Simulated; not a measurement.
Consider Ir chain started as a strip of triangles, one Ir replaced by B.

The cell holds 18 atoms: 17 Ir and 1 B. Its edges and angles: a = 9.000 Å, b = 7.500 Å, c = 21.940 Å, α = 90.0°, β = 90.0°, γ = 90.0°. Regions: held atoms, 12 atoms (12 Ir); free atoms, 6 atoms (5 Ir and 1 B). Vacuum lies along a and b. The structure's axis is c.

```xyz
18
Lattice="9.0000 0.0000 0.0000 0.0000 7.5000 0.0000 0.0000 0.0000 21.9395" Properties=species:S:1:pos:R:3
Ir    3.3799    3.7500    0.0000
Ir    5.6201    3.7500    1.2189
Ir    3.3799    3.7500    2.4377
Ir    5.6201    3.7500    3.6566
Ir    3.3799    3.7500    4.8754
Ir    5.6201    3.7500    6.0943
Ir    3.7365    3.7500    7.7031
Ir    6.0610    3.7500    8.5313
B     4.2192    3.7500    9.6891
Ir    6.0197    3.7500   10.9487
Ir    3.6615    3.7500   11.6314
Ir    5.4732    3.7500   13.3512
Ir    3.3799    3.7500   14.6263
Ir    5.6201    3.7500   15.8452
Ir    3.3799    3.7500   17.0641
Ir    5.6201    3.7500   18.2829
Ir    3.3799    3.7500   19.5018
Ir    5.6201    3.7500   20.7207
```

Level of theory: DFT PBE, plane waves, PAW; transmission of a junction in a chain. Run with cutoff 420 eV, 1×1×6 k-mesh, Fermi-Dirac occupations, smearing width 0.05 eV, collinear spin, defect one Ir replaced by B, starting moments on Ir, summing to 8.46 μB. The run is spin-polarised. The program calls the step of the lead's Hamiltonian too large. Spin-orbit coupling is left out.

Question: Give the transmission against energy at this level of theory.

Each channel passes at most one electron wave, so a value between whole numbers means that at least one channel is partly reflected. At the Fermi level the transmission is 2.51 (spin up) and 3.29 (spin down).

Transmission against energy, zero at the Fermi level:

```
energy (eV)  spin up  spin down
     -2.000     2.42       1.70
     -1.895     2.52       1.64
     -1.790     2.59       1.50
     -1.685     2.99       1.69
     -1.615     3.24       2.01
     -1.510     3.30       2.28
     -1.405     3.36       2.44
     -1.300     3.44       2.63
     -1.195     3.63       2.90
     -1.090     3.76       3.23
     -0.985     3.83       3.33
     -0.915     4.13       3.41
     -0.880     4.27       3.47
     -0.810     2.99       3.60
     -0.705     3.16       3.89
     -0.600     3.28       4.25
     -0.495     3.59       4.56
     -0.460     3.76       4.56
     -0.390     2.75       4.13
     -0.285     2.93       4.29
     -0.215     2.79       3.65
     -0.110     2.64       3.16
     -0.005     2.51       3.26
      0.065     2.45       3.86
      0.100     2.42       3.82
      0.205     2.31       3.05
      0.310     2.42       3.35
      0.415     2.51       2.81
      0.485     2.56       2.80
      0.590     2.62       2.79
      0.695     2.66       2.65
      0.730     2.67       2.54
      0.800     2.61       2.62
      0.905     2.50       2.46
      1.010     2.37       2.60
      1.115     2.20       2.63
      1.185     2.03       2.60
      1.290     1.93       2.56
      1.395     1.88       2.49
      1.500     1.80       2.35
      1.605     1.74       1.99
      1.710     1.66       2.05
      1.815     1.48       2.09
      1.885     1.44       2.10
```

Cost of the run (SCF, transmission and DOS, PBE, spin-polarised, BIr17, 18 atoms, k-mesh 1×1×6, cutoff 420 eV): 1.9 min of wall time on 4 threads of AMD EPYC 9R45 (Zen 5), shared host.

[Logs are printed without paths, hosts, clocks, repeated set-up lines and the standing remarks that a program may print on its own settings, such as how far it seeks lower states.]

[Hosts, paths, dates, database ids (printed as entryN), source tags and the programs' standing remarks are cut or masked in the printed files.]
